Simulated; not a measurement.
**From PBEsol to G0W0: Ge5H (hydrogen-terminated (111) film, 10 layers)**

How far does one-shot GW move the PBEsol gap of Ge5H (hydrogen-terminated (111) film, 10 layers)?

Main program and level: unnamed code; PBEsol, then G0W0 on it, plane waves, PAW.

## 1. The structure

The cell holds 12 atoms: 10 Ge and 2 H. Cell: a = 4.001 Å, b = 4.001 Å, c = 61.200 Å, α = 90.0°, β = 90.0°, γ = 120.0°. It derives from Ge. Vacuum lies along c.

Coordinates:

```cif
data_structure
_symmetry_space_group_name_H-M 'P 1'
_symmetry_Int_Tables_number 1
_cell_length_a 4.0008
_cell_length_b 4.0008
_cell_length_c 61.2000
_cell_angle_alpha 90.000
_cell_angle_beta 90.000
_cell_angle_gamma 120.000
_cell_volume 848.36
loop_
_atom_site_label
_atom_site_type_symbol
_atom_site_fract_x
_atom_site_fract_y
_atom_site_fract_z
_atom_site_occupancy
Ge1 Ge 0.33333 0.66667 0.38657 1
Ge2 Ge 0.00000 0.00000 0.39992 1
Ge3 Ge 0.00000 0.00000 0.43995 1
Ge4 Ge 0.66667 0.33333 0.45330 1
Ge5 Ge 0.66667 0.33333 0.49333 1
Ge6 Ge 0.33333 0.66667 0.50667 1
Ge7 Ge 0.33333 0.66667 0.54670 1
Ge8 Ge 0.00000 0.00000 0.56005 1
Ge9 Ge 0.00000 0.00000 0.60008 1
Ge10 Ge 0.66667 0.33333 0.61343 1
H11 H 0.33333 0.66667 0.36125 1
H12 H 0.66667 0.33333 0.63875 1
```

The start is a generated structure, not a measured one. The Coulomb interaction is cut off across the vacuum.

The logs state that the PAW files were generated under PBE.

## 2. Relaxing the structure

The structure is relaxed first.

This step: DFT, PBEsol, plane waves, PAW; PAW set soft_1.

File input.yaml:

```yaml
crystal:
  lattice:
    - [4.000810168, 0.0, 0.0]
    - [-2.000405084, 3.4648032412, 0.0]
    - [0.0, 0.0, 61.2]
  atoms:
    - { symbol: Ge, position: [0.333333333, 0.666666667, 0.3865747282] }
    - { symbol: Ge, position: [0.0, 0.0, 0.399918878] }
    - { symbol: Ge, position: [0.0, 0.0, 0.4399513266] }
    - { symbol: Ge, position: [0.666666667, 0.333333333, 0.4532954764] }
    - { symbol: Ge, position: [0.666666667, 0.333333333, 0.4933279251] }
    - { symbol: Ge, position: [0.333333333, 0.666666667, 0.5066720749] }
    - { symbol: Ge, position: [0.333333333, 0.666666667, 0.5467045236] }
    - { symbol: Ge, position: [0.0, 0.0, 0.5600486734] }
    - { symbol: Ge, position: [0.0, 0.0, 0.600081122] }
    - { symbol: Ge, position: [0.666666667, 0.333333333, 0.6134252718] }
    - { symbol: H, position: [0.333333333, 0.666666667, 0.3612479311] }
    - { symbol: H, position: [0.666666667, 0.333333333, 0.6387520689] }
  periodic: [true, true, false]
kpoints:
  mp_grid: { grid: [6, 6, 1] }
hamiltonian:
  xc: pbesol
  pseudopotentials: { kind: paw, paw: { folder: soft_1 }, xc_functional: pbe }
scf:
  occupations: { method: fermi_dirac, width: 0.02 }
relax:
  f_tol: 0.02
  max_steps: 100
```

Started as:

```bash
> dft run input.yaml --threads 3 --pin off --max-ram 92160MiB --backend cuda --events-out ev --progress --plain --runs-dir out --devices 1 --max-vram 13GiB
```

Numbers of over 12 decimals in the logs are rounded to 6 here.

Log:

```text
GPUs: using 1 of 1 available (devices: 1).
Engine: dft, x86_64-unknown-linux-gnu
Pseudopotentials: kind: paw
Pseudopotential: Ge, paw, valence charge 14, recommended cutoff 420 eV (normal), soft_1/Ge.paw
Pseudopotential: H, paw, valence charge 1, recommended cutoff 420 eV (normal), soft_1/H.paw
Functional definition: PBEsol
  exchange = pbesol_x
  correlation = pbesol_c
device memory: the entry about to start is reckoned to put 6.1 GiB on a device that reports 56.1 GiB free (of which the cap on the GPU budget leaves the run 13.0 GiB)
GPU FFT provider: cuFFT
GPU libraries: cuBLAS 13.8.2, cuFFT 12.4.0, cuSOLVER 12.3.4
Crystal: 12 atoms, lattice volume = 848.356 Å³
Basis set: ecut = 420 eV, 16705 PW (Γ), exchange–correlation on 54×54×864 points (8 copies of the dense FFT grid, shifted against one another)
Bands: 86, of which v1, the nominal top of the filled ones, is band 71 counted from 1 (70 counted from 0)
Symmetry: 12 space group operations
Space group: P-3m1 (ITA 164), of the structure as read, at distance tolerance 9.5e-5 Å
k-points: 7 of 36
Non-local potential: Ge, projectors of the file, l = 0: 2, l = 1: 2, l = 2: 3, l = 3: 1
Non-local potential: H, projectors of the file, l = 0: 2, l = 1: 1
PAW form: soft (Blöchl's): semilocal exchange-correlation on the pseudo side does not see the compensation charge
PAW frozen core: Ge, regenerated for the run's functional, and the local potential with it (the file was generated under x = pbe(κ = 0.804, μ = 0.219515), c = pbe(β = 0.066725))
PAW one-centre angular grid: Ge, 590 points (default); XC on 64 Gauss nodes
PAW one-centre angular grid: H, 110 points (default); XC on 64 Gauss nodes
Initial density: superposition of atomic densities (neutral atoms: chi_scale 0, normalization atom)
Initial wavefunctions: pseudopotential atomic-orbital guess
GPU buffer pool allocated for 314928 grid points (all kernels)
GPU transforms: local potential and band sums: pruned to the plane-wave sphere, on 27×27×432
Functional: x = pbesol(κ = 0.804, μ = 0.123457), c = pbesol(β = 0.046)
iter 1 solved again at ethr=2.50e-3 eV; its pass at ethr=3.10e-3 eV (dr2=3.56e0 eV) is discarded
SCF iter   1: F=—  HF=-42566.430438 eV  |F-HF|=—  |Δ(HF+E_count)|=         —  Δρ=2.24e-2  dr2=3.53e0  ethr=2.50e-3  ⟨swp⟩=1.7  Hψ=3390  notcnv=0
preconditioner: auto → Resta (q_TF=auto, 2.025 Å⁻¹)  ε∞=1.5  [insulator: Δε(μ)=0.387 eV  Ē_g=22.213 eV  σ=0.020 eV  W_gap=1.00  n_scr=140 (ndim 8)  ℏωp=15.2 eV  f_vac=0.695  D(μ)=0.00/eV (n_scr^D=0)  ε∞_Penn≈1.5  vacuum switching on, ρ_ref=3.6e-2 e/Å³]
SCF iter   2: F=—  HF=-42565.780551 eV  |F-HF|=—  |Δ(HF+E_count)|=   6.50e-1  Δρ=1.07e-2  dr2=8.14e-1  ethr=2.48e-3  ⟨swp⟩=3.7  Hψ=903  notcnv=0
SCF iter   3: F=—  HF=-42566.000179 eV  |F-HF|=—  |Δ(HF+E_count)|=   2.20e-1  Δρ=4.35e-3  dr2=4.54e0  ethr=5.73e-4  ⟨swp⟩=3.9  Hψ=975  notcnv=0  defer=53  recentre
SCF iter   4: F=—  HF=-42565.633869 eV  |F-HF|=—  |Δ(HF+E_count)|=   3.66e-1  Δρ=1.49e-3  dr2=3.81e-2  ethr=5.73e-4  ⟨swp⟩=3.6  Hψ=1080  notcnv=0  defer=57
SCF iter   5: F=—  HF=-42565.629901 eV  |F-HF|=—  |Δ(HF+E_count)|=   3.97e-3  Δρ=7.32e-4  dr2=3.95e-3  ethr=2.68e-5  ⟨swp⟩=3.7  Hψ=922  notcnv=0  defer=57
SCF iter   6: F=—  HF=-42565.630311 eV  |F-HF|=—  |Δ(HF+E_count)|=   4.10e-4  Δρ=2.43e-4  dr2=3.18e-4  ethr=2.78e-6  ⟨swp⟩=3.0  Hψ=763  notcnv=0  defer=57
SCF iter   7: F=—  HF=-42565.630356 eV  |F-HF|=—  |Δ(HF+E_count)|=   4.50e-5  Δρ=4.42e-5  dr2=4.71e-5  ethr=2.24e-7  ⟨swp⟩=3.0  Hψ=1036  notcnv=0  defer=57
SCF iter   8: F=-42565.630357 eV  HF=-42565.630357 eV  |F-HF|=1.11e-7  |Δ(HF+E_count)|=   1.68e-6  Δρ=1.51e-5  dr2=2.09e-6  ethr=7.04e-9  ⟨swp⟩=5.6  Hψ=2248  notcnv=0
SCF 1 converged in 8 iterations: F = -42565.630357 eV  dr2 = 2.09e-6
  greatest PAW one-centre occupation: 0.998 electrons in one spin orbital (limit 2), on the Ge atom at site 9 (counted from 0), in its partial waves of l = 2
relax step   1: F+E_penalty+E_count = -42565.63035734 eV  Δ(F+E_penalty+E_count) = +0.000e0 eV  max|allowed force component| = 2.693e-1 eV/Å  Δτ_max = 0.0000 Å  (8 SCF iters, dr2 threshold 1.00e-5 eV, accepted)
[...]
relax step   2: F+E_penalty+E_count = -42565.63674753 eV  Δ(F+E_penalty+E_count) = -6.390e-3 eV  max|allowed force component| = 9.822e-2 eV/Å  Δτ_max = 0.0514 Å  (7 SCF iters, dr2 threshold 4.53e-6 eV, accepted)
[...]
relax step   3: F+E_penalty+E_count = -42565.63906939 eV  Δ(F+E_penalty+E_count) = -2.322e-3 eV  max|allowed force component| = 4.240e-3 eV/Å  Δτ_max = 0.0164 Å  (7 SCF iters, dr2 threshold 6.03e-7 eV, accepted)
[...]
relax step   4: F+E_penalty+E_count = -42565.63906938 eV  Δ(F+E_penalty+E_count) = +5.501e-9 eV  max|allowed force component| = 4.247e-3 eV/Å  Δτ_max = 0.0000 Å  (2 SCF iters, accepted)
SCF converged after 2 iterations
Free energy (F): -42565.639069 eV
Harris-Foulkes:  -42565.639069 eV  (|F-HF|=1.27e-9)
Internal energy: -42565.639054 eV  (E = F + TS)
E sigma→0 (E₀):  -42565.639062 eV
Entropy (-TS):   -0.000015 eV (-0.001 meV/atom)
Fermi energy:    -4.121601 eV
--- Per-component energies (eV) ---
  E_band       = -3295.224836
  E_kinetic    = 954.502953
  E_local      = -1319559.164799  (includes V_loc(G=0)·N_el)
  E_nonlocal   = 2198.793542
  E_hartree    = 658354.519237
  E_xc         = -726.896115
  E_vxc        = -672.474226  (∫ρ·V_xc dr)
  E_paw        = -19729.349101  (= ΣΔE_a)
  E_vpaw       = -2925.847213  (= ΣTr[D̂ρ^β])
  E_aug_tail   = -0.001602  (compensation charges beyond the density's cutoff)
  E_ewald      = 635932.777453
  E_core_change = 9.179378  (= ΣΔE_core)
  E_smearing   = -0.000015  (= −TS)
  E_closure    = 0.000000  (closes the sum)
  Σ components = -42565.639069   (vs F -42565.639069, Δ=0.00e0)
--- Forces (eV/Å), atoms counted from 1 ---
  atom   1  Ge     0.00000000     0.00000000     0.00251456
  atom   2  Ge     0.00000000    -0.00000000     0.00423387
  atom   3  Ge    -0.00000000     0.00000000    -0.00249123
  atom   4  Ge     0.00000000    -0.00000000     0.00066103
  atom   5  Ge    -0.00000000     0.00000000    -0.00005185
  atom   6  Ge     0.00000000    -0.00000000     0.00005185
  atom   7  Ge     0.00000000     0.00000000    -0.00066103
  atom   8  Ge    -0.00000000    -0.00000000     0.00249123
  atom   9  Ge     0.00000000     0.00000000    -0.00423387
  atom  10  Ge     0.00000000    -0.00000000    -0.00251456
  atom  11  H      0.00000000    -0.00000000    -0.00424690
  atom  12  H      0.00000000     0.00000000     0.00424690
  max |Σ_I F_I| component: 1.82e-17 eV/Å
--- Relaxed structure (4 steps of the walk, 4 accepted, 0 SCFs on fresh bases) ---
  F+E_penalty+E_count = -42565.63906938 eV   max|allowed force component| = 4.247e-3 eV/Å
  cell:  # Å, volume = 848.3556 Å³
    - [4.000810, 0.0, 0.0]
    - [-2.000405, 3.464803, 0.0]
    - [0.0, 0.0, 61.2]
  atoms:
    - { symbol: Ge, position: [0.333333, 0.666667, 0.387163] }
    - { symbol: Ge, position: [0, 0, 0.399940] }
    - { symbol: Ge, position: [0, 0, 0.439883] }
    - { symbol: Ge, position: [0.666667, 0.333333, 0.453250] }
    - { symbol: Ge, position: [0.666667, 0.333333, 0.493317] }
    - { symbol: Ge, position: [0.333333, 0.666667, 0.506683] }
    - { symbol: Ge, position: [0.333333, 0.666667, 0.546750] }
    - { symbol: Ge, position: [0, 0, 0.560117] }
    - { symbol: Ge, position: [0, 0, 0.600060] }
    - { symbol: Ge, position: [0.666667, 0.333333, 0.612837] }
    - { symbol: H, position: [0.333333, 0.666667, 0.361789] }
    - { symbol: H, position: [0.666667, 0.333333, 0.638211] }
```

The job ended after 22 s (1 × NVIDIA H100 80GB HBM3 (shared by 6 runs) with 3 threads of AMD EPYC 7R13 (Zen 3), shared host; peak memory 1.1 GiB; 32 s of CPU time).

Relaxation path:

```
step  energy less that of the first step (eV)  largest force component (eV/Å)
   1                                   0.0000                          0.2693
   2                                  -0.0064                          0.0982
   3                                  -0.0087                          0.0042
   4                                  -0.0087                          0.0042
```

Forces are held to the 12 operations that the run works with; a distortion that breaks them can't arise in this run.

The atoms that moved most (Å):

```
atom     dx     dy      dz  length
Ge10  0.000  0.000  -0.036   0.036
 Ge1  0.000  0.000   0.036   0.036
 H11  0.000  0.000   0.033   0.033
 H12  0.000  0.000  -0.033   0.033
```

## 3. Bands along the symmetry lines

Levels along a band path and on the mesh show where this functional puts the band edges.

The cell differs from the one that the last finished run ended in (c 61.200 → 57.000 Å).

File input.yaml:

```yaml
crystal:
  lattice:
    - [4.000810168, 0.0, 0.0]
    - [-2.000405084, 3.4648032412, 0.0]
    - [0.0, 0.0, 57.0]
  atoms:
    - { symbol: Ge, position: [0.3333333333, 0.6666666667, 0.3788484004] }
    - { symbol: Ge, position: [0.0, 0.0, 0.3925667021] }
    - { symbol: Ge, position: [0.0, 0.0, 0.4354536141] }
    - { symbol: Ge, position: [0.6666666667, 0.3333333333, 0.4498048235] }
    - { symbol: Ge, position: [0.6666666667, 0.3333333333, 0.4928244269] }
    - { symbol: Ge, position: [0.3333333333, 0.6666666667, 0.5071755731] }
    - { symbol: Ge, position: [0.3333333333, 0.6666666667, 0.5501951765] }
    - { symbol: Ge, position: [0.0, 0.0, 0.5645463859] }
    - { symbol: Ge, position: [0.0, 0.0, 0.6074332979] }
    - { symbol: Ge, position: [0.6666666667, 0.3333333333, 0.6211515996] }
    - { symbol: H, position: [0.3333333333, 0.6666666667, 0.3516051831] }
    - { symbol: H, position: [0.6666666667, 0.3333333333, 0.6483948169] }
  periodic: [true, true, false]
kpoints:
  mp_grid: { grid: [6, 6, 1] }
  band_path:
    path:
      - [0, 0, 0]
      - [0.5, 0, 0]
      - [0.3333333333333, 0.3333333333333, 0]
      - [0, 0, 0]
    npoints: 10
hamiltonian:
  xc: pbesol
  pseudopotentials: { kind: paw, paw: { folder: soft_1 }, xc_functional: pbe }
scf:
  occupations: { method: fermi_dirac, width: 0.02 }
  n_extra_bands: 8
output:
  eigenvalues: true
  forces: true
  stress: true
  write_density: true
  write_potential: true
  elf: true
  volumetric_format: npy
```

Log:

```text
[...]
GPUs: using 1 of 1 available (devices: 1).
[...]
GPU FFT provider: cuFFT
GPU libraries: cuBLAS 13.8.2, cuFFT 12.4.0, cuSOLVER 12.3.4
Crystal: 12 atoms, lattice volume = 790.135 Å³
Basis set: ecut = 420 eV, 15563 PW (Γ), exchange–correlation on 54×54×768 points (8 copies of the dense FFT grid, shifted against one another)
Bands: 79, of which v1, the nominal top of the filled ones, is band 71 counted from 1 (70 counted from 0)
Symmetry: 12 space group operations
[...]
k-points: 7 of 36
[...]
GPU buffer pool allocated for 279936 grid points (all kernels)
[...]
SCF iter  10: F=-42565.639084 eV  HF=-42565.639084 eV  |F-HF|=4.98e-8  |Δ(HF+E_count)|=   2.07e-8  Δρ=1.06e-6  dr2=4.90e-8  ethr=7.04e-11  ⟨swp⟩=21.7  Hψ=5742  notcnv=0
SCF 1 converged in 10 iterations: F = -42565.639084 eV  dr2 = 4.90e-8
[...]
NSCF: frozen V_eff on 31 k-points
WARN: The output density's exchange-correlation potential varies sharply where the density is thin. Do not read a vacuum level from v_tot or v_xc, or from such a field of the output density. On a cell that repeats whose density bears no net charge and no dipole along the vacuum's axis use v_es (v_loc + v_h of the components); under efield.dipole_correction with no amplitude use v_es + v_field, which holds any externa [...]
SCF converged after 10 iterations
Free energy (F): -42565.639084 eV
[...]
Internal energy: -42565.639069 eV  (E = F + TS)
E sigma→0 (E₀):  -42565.639076 eV
Entropy (-TS):   -0.000015 eV (-0.001 meV/atom)
Fermi energy:    -4.121549 eV
[...]
--- Forces (eV/Å), atoms counted from 1 ---
  atom   1  Ge     0.00000000    -0.00000000     0.00253987
  atom   2  Ge     0.00000000     0.00000000     0.00422554
  atom   3  Ge     0.00000000    -0.00000000    -0.00247936
  atom   4  Ge     0.00000000     0.00000000     0.00065954
  atom   5  Ge     0.00000000    -0.00000000    -0.00009664
  atom   6  Ge     0.00000000     0.00000000     0.00009664
  atom   7  Ge     0.00000000    -0.00000000    -0.00065954
  atom   8  Ge     0.00000000     0.00000000     0.00247936
  atom   9  Ge     0.00000000    -0.00000000    -0.00422554
  atom  10  Ge     0.00000000     0.00000000    -0.00253987
  atom  11  H      0.00000000     0.00000000    -0.00429152
  atom  12  H      0.00000000    -0.00000000     0.00429152
  max |Σ_I F_I| component: 1.85e-17 eV/Å
--- 2D stress c σ (N/m, compression-positive) ---
        0.768445       0.000000       0.000000
        0.000000       0.768445       0.000000
        0.000000       0.000000       0.000000
  P = ½ c Tr σ = 0.7684 N/m
--- Band table (eV; the first three rows and the last of 7) ---
  k-point 0: bands = [... 67 lower, -4.6076, -4.6076, -4.2783, -4.2783, -3.9787, -3.8180, -3.7065, -3.5114, ... 4 higher]
  k-point 1: bands = [... 67 lower, -5.5069, -5.1292, -5.0786, -4.7208, -2.8419, -2.5534, -2.5201, -2.4290, ... 4 higher]
  k-point 2: bands = [... 67 lower, -6.2426, -5.7924, -5.7643, -5.4199, -3.3672, -3.3249, -3.0369, -2.6929, ... 4 higher]
  k-point 6: bands = [... 67 lower, -6.9323, -6.7138, -6.7138, -6.6278, -2.3630, -2.3630, -2.3166, -1.3492, ... 4 higher]
  ° read free of the cell's end (the report's vacuum.weakly_bound_levels)
```

Run time: 15 s. Hardware: 1 × NVIDIA H100 80GB HBM3 (shared by 6 runs) with 3 threads; peak memory 1.3 GiB.

This step gave:

- filled bands: 71
- gap: 0.2996 eV
- valence top at: Γ
- conduction bottom at: Γ
- least direct gap: 0.2996 eV
- cell height: 57 Å
- thickness between outer atoms: 16.92 Å
- ionisation potential (top face): 4.278 eV
- electron affinity (top face): 3.979 eV

Over mesh and path the gap is 0.300 eV, direct, at k = Γ. The program's warnings for this run: xc potential rough in thin density.

The electronic bands at the labelled points (eV, zero at the top of the highest nominally filled band):

```
  point  band 68  band 69  band 70  band 71  band 72  band 73  band 74  band 75
      Γ    -0.33    -0.33     0.00     0.00     0.30     0.46     0.57     0.77
halfway    -1.63    -1.19    -1.17    -0.82     1.16     1.28     1.51     1.73
      M    -2.25    -1.80    -1.76    -1.42     0.73     0.87     1.08     1.26
halfway    -2.88    -2.66    -2.14    -1.80     1.42     1.89     2.33     2.47
      K    -2.65    -2.44    -2.44    -2.35     1.92     1.92     1.96     2.93
halfway    -2.09    -2.06    -1.88    -0.96     2.08     2.13     2.46     2.91
      Γ    -0.33    -0.33     0.00     0.00     0.30     0.46     0.57     0.77
```

Valence density in the ca plane at fractional y = 0.333, with atoms of Ge and H within 0.2 Å of it. It is the smooth field of the valence electrons, not physical close to the nuclei.

Values in e/Å³, 6 rows by 16 columns, each cell a mean:
```
 1  0  0  0  0  0  0  1  0  0  0  0  0  0  0  0
13  0  0  0  0  0  1 16  1  0  0  0  0  0  0  0
 7  0  0  0  0  0  0  8  1  0  0  0  0  0  0  0
 0  0  0  0  0  0  0  0  0  0  0  0  0  0  0  0
 0  0  0  0  0  0  0  0  0  0  0  0  0  0  0  0
 0  0  0  0  0  0  0  0  0  0  0  0  0  0  0  0
```
Columns run along c (16.0 Å, from fractional 0.49 to 0.78 of the cell), rows up along a (4.0 Å). Atoms in or near the plane, at fractional coordinates: Ge at (0.62, 0.67), H at (0.65, 0.67).

ELF in the ca plane at fractional y = 0.333, with atoms of Ge and H within 0.2 Å of it. It is the smooth field of the valence electrons, not physical close to the nuclei.

Values, 6 rows by 16 columns, each cell a mean:
```
0.00 0.00 0.00 0.00 0.00 0.00 0.04 0.06 0.21 0.33 0.11 0.30 0.55 0.45 0.47 0.50
0.00 0.00 0.00 0.00 0.00 0.00 0.00 0.01 0.03 0.05 0.02 0.26 0.34 0.38 0.55 0.27
0.00 0.00 0.00 0.00 0.00 0.00 0.00 0.01 0.06 0.09 0.03 0.27 0.35 0.40 0.55 0.28
0.00 0.00 0.00 0.00 0.00 0.01 0.09 0.12 0.31 0.46 0.17 0.32 0.60 0.43 0.38 0.56
0.00 0.00 0.00 0.00 0.00 0.06 0.44 0.36 0.53 0.72 0.38 0.36 0.49 0.20 0.10 0.44
0.00 0.00 0.00 0.00 0.00 0.04 0.34 0.31 0.50 0.69 0.34 0.35 0.54 0.26 0.15 0.50
```
Columns run along c (16.0 Å, from fractional 0.22 to 0.51 of the cell), rows up along a (4.0 Å). Atoms in or near the plane, at fractional coordinates: Ge at (0.45, 0.67), Ge at (0.49, 0.67).

[end of part 1 of 2]

[Paths, hosts, dates, memory and timing lines, banners, echoed tables and standing remarks are left out of the program output.]

[Logs are printed without paths, hosts, clocks, repeated set-up lines and the standing remarks that a program may print on its own settings, such as how far it seeks lower states.]

[Runs of the session that timed out or met a known fault of the program may be left out.]

[Cells called generated may have been cut or substituted from an entry of the Crystallography Open Database or the Materials Project.]

[Hosts, paths, dates, database ids (printed as entryN), source tags and the programs' standing remarks are cut or masked in the printed files.]
